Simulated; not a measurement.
# WO2 monolayer (2H): modes against uniaxial strain along the armchair direction, normal to a, with the width clamped, part 3 of 3

Aim: how do the optical modes of WO2 monolayer (2H) shift and split under this strain?

DFT LDA, scalar-relativistic, plane waves, PAW; PAW set soft_1.

So far, highest optical mode at the zone centre (no LO-TO term) (cm⁻¹): step 4 (modes at rest) 729; step 6 (strain 5 %) 723.

## 8. Modes of this member: uniaxial strain of -3 % along the armchair direction, normal to a, with the width clamped

The zone-centre modes follow for uniaxial strain of -3 % along the armchair direction, normal to a, with the width clamped.

Input file input.yaml:

```yaml
crystal:
  lattice:
    - [2.7927259918, 0.0, 0.0]
    - [-1.3963629959, 2.3460145051, 0.0]
    - [0.0, 0.0, 28.7]
  atoms:
    - { symbol: W, position: [0.3323567864, 0.6647135728, 0.3484320557] }
    - { symbol: O, position: [0.6671549401, 0.3343098802, 0.3912421343] }
    - { symbol: O, position: [0.6671549401, 0.3343098802, 0.3056219772] }
  periodic: [true, true, false]
kpoints:
  mp_grid: { grid: [12, 12, 1] }
hamiltonian:
  xc: lda
  pseudopotentials: { kind: paw, paw: { folder: soft_1 }, xc_functional: pbe }
scf:
  occupations: { method: fixed }
output:
  eigenvalues: true
phonons:
  method: dfpt
```

Started as:

```sh
$ dft run input.yaml --threads 4 --pin off --max-ram 16384MiB --backend cpu --events-out ev --progress --plain --runs-dir out
```

Numbers of over 12 decimals in the logs are rounded to 6 here.

Log:

```text
[...]
Crystal: 3 atoms, lattice volume = 188.036 Å³
Basis set: ecut = 420 eV, 3713 PW (Γ), exchange–correlation on 40×40×384 points (8 copies of the dense FFT grid, shifted against one another)
Bands: 17, of which v1, the nominal top of the filled ones, is band 13 counted from 1 (12 counted from 0)
Symmetry: 4 space group operations
[...]
k-point 2: bands = [... 9 lower, -12.1156, -11.8944, -9.9942, -7.5718, -4.6360, -4.0307, -3.6133, -2.7177]
  k-point 42: bands = [... 9 lower, -11.7823, -11.6150, -10.2775, -8.8070, -4.1289, -2.2407, -2.0176, -1.3668]
[...]
ASR residual: 1.748e-4 → 0.000e0 eV/Å²; symmetrization residual: 4.174e-6 eV/Å²
[...]
ASR residual per site (eV/Å²): 7.38e-5 1.74e-4 1.75e-4
  Γ frequencies (cm⁻¹): 0.00 0.00 0.00 510.71 520.65 521.11 537.06 734.88 744.44
[...]
[key lines of the parts left out:]
SCF converged after 10 iterations
Free energy (F): -11242.107136 eV
Fermi energy:    -6.755090 eV
```

Elapsed: 30 s, on 4 threads of Arm Neoverse V2, shared host; peak memory 0.72 GiB.

This step gave:

* sum-rule residual before enforcement: 1.75e-4 eV/Å²
* highest optical mode at the zone centre (no LO-TO term): 744.4 cm⁻¹
* lowest optical zone-centre mode: 510.7 cm⁻¹

Without the LO-TO term. Patterns of degenerate modes are one choice out of their space. The modes at Γ (shares of kinetic energy by element, %):

```
mode  frequency (cm⁻¹)  symmetry  W %  O %
   1               0.0  acoustic   85   15
   2               0.0  acoustic   85   15
   3               0.0  acoustic   85   15
   4             510.7        A2    0  100
   5             520.6        B2   15   85
   6             521.1        B1    0  100
   7             537.1        A1   15   85
   8             734.9        A1    0  100
   9             744.4        B1   15   85
```

The lowest optical mode is real, 511 cm⁻¹, and the highest lies at 744.4 cm⁻¹.

For the highest optical mode at the zone centre (no LO-TO term), step 4 gave 729 cm⁻¹; this run, with strain -3 %, gives 744 cm⁻¹ (+2 %).

## 9. All members side by side

The members are set side by side, also those not shown above.

Energies are extrapolated to zero smearing, and E0 is that at rest; the cell is clamped and the atoms are relaxed. State of the crystal along the series:

```
strain (%)  E - E0 (meV/atom)  gap on mesh (eV)
        -3              19.21             1.867
        -2              8.373             1.706
        -1              2.053             1.553
         0                  0             1.409
         1              1.968             1.273
         2              7.688             1.147
         3              16.95             1.029
         4               29.5            0.9213
         5              45.08            0.8228
```

Optical modes are counted from below at rest and tracked from member to member by their patterns, and modes that stay within 0.3 cm⁻¹ of each other stand once; labels, where given, are those at rest, then, where named, those of the strained cell; the cell is clamped and the atoms are relaxed. Optical modes along the series:

```
strain (%)  optical mode 1 E'' single part (cm⁻¹)  optical mode 2 E'' to A2 single part (cm⁻¹)  optical mode 3 E' to A1 single part (cm⁻¹)  optical mode 4 E' single part (cm⁻¹)  optical mode 5 A2'' (cm⁻¹)  optical mode 6 A1' to A1 (cm⁻¹)
        -3                                  521.1                                        510.7                                       537.1                                 520.6                       744.4                            734.9
        -2                                  515.3                                        508.1                                       528.7                                 517.5                       736.6                            732.9
        -1                                  508.9                                        505.1                                       519.8                                 514.1                       728.9                            731.1
         0                                    502                                          502                                       510.5                                 510.5                       721.2                            729.4
         1                                  494.5                                        498.5                                       500.8                                 506.7                       713.7                            727.8
         2                                  486.4                                        494.9                                       490.6                                 502.7                       706.3                            726.4
         3                                  477.7                                          491                                       480.2                                 498.4                       699.2                              725
         4                                  468.4                                        486.9                                       469.4                                 494.1                       692.2                            723.7
         5                                  458.4                                        482.7                                       458.4                                 489.4                       685.5                            722.6
```

Value and slope at zero strain of a cubic (a lower polynomial where under five rows exist) through the rows within 2 % of rest. Slopes at rest:

```
                                mode  frequency (cm⁻¹)  shift per percent of strain (cm⁻¹)
      optical mode 1 E'' single part               502                               -7.21
optical mode 2 E'' to A2 single part               502                                -3.3
 optical mode 3 E' to A1 single part             510.5                               -9.54
       optical mode 4 E' single part             510.5                               -3.71
                 optical mode 5 A2''             721.2                                -7.6
            optical mode 6 A1' to A1             729.4                               -1.65
```

## 10. Results

```yaml
members: 9
highest_optical_mode_at_the_zone_centre_no_lo_to_term_at_rest: 729.4 cm⁻¹
optical_mode_3_e_to_a1_single_part_shift_per_percent: -9.54 cm⁻¹
optical_mode_4_e_single_part_shift_per_percent: -3.71 cm⁻¹
optical_mode_5_a2_shift_per_percent: -7.60 cm⁻¹
optical_mode_6_a1_to_a1_shift_per_percent: -1.65 cm⁻¹
```

**Reading.** The strain lowers the symmetry: the level at 510.5 cm⁻¹ splits, into 458.4 and 489.4 cm⁻¹ at +5 %. The fastest shift in the table of slopes is -9.5 cm⁻¹ for each percent (optical mode 3 E' to A1 single part). The width is clamped, so the contraction across the strain that a free sheet shows is left out. These are harmonic frequencies at zero temperature: anharmonic shifts, linewidths and thermal expansion are left out. Spin-orbit coupling is left out, which can matter for the heavy elements here. The starting cell was built on a prototype and not taken from a measurement. The PAW files were made for PBE; the program adapts parts of them to the functional of the run, but their partial waves stay those of PBE, an approximation that was not tested in this session. Only the zone centre was solved, so an instability at another wavevector cannot show here. In a sheet the LO-TO splitting vanishes at the zone centre, so no such term is missing here.

[Logs are printed without paths, hosts, clocks, repeated set-up lines and the standing remarks that a program may print on its own settings, such as how far it seeks lower states.]

[Hosts, paths, dates, database ids (printed as entryN), source tags and the programs' standing remarks are cut or masked in the printed files.]
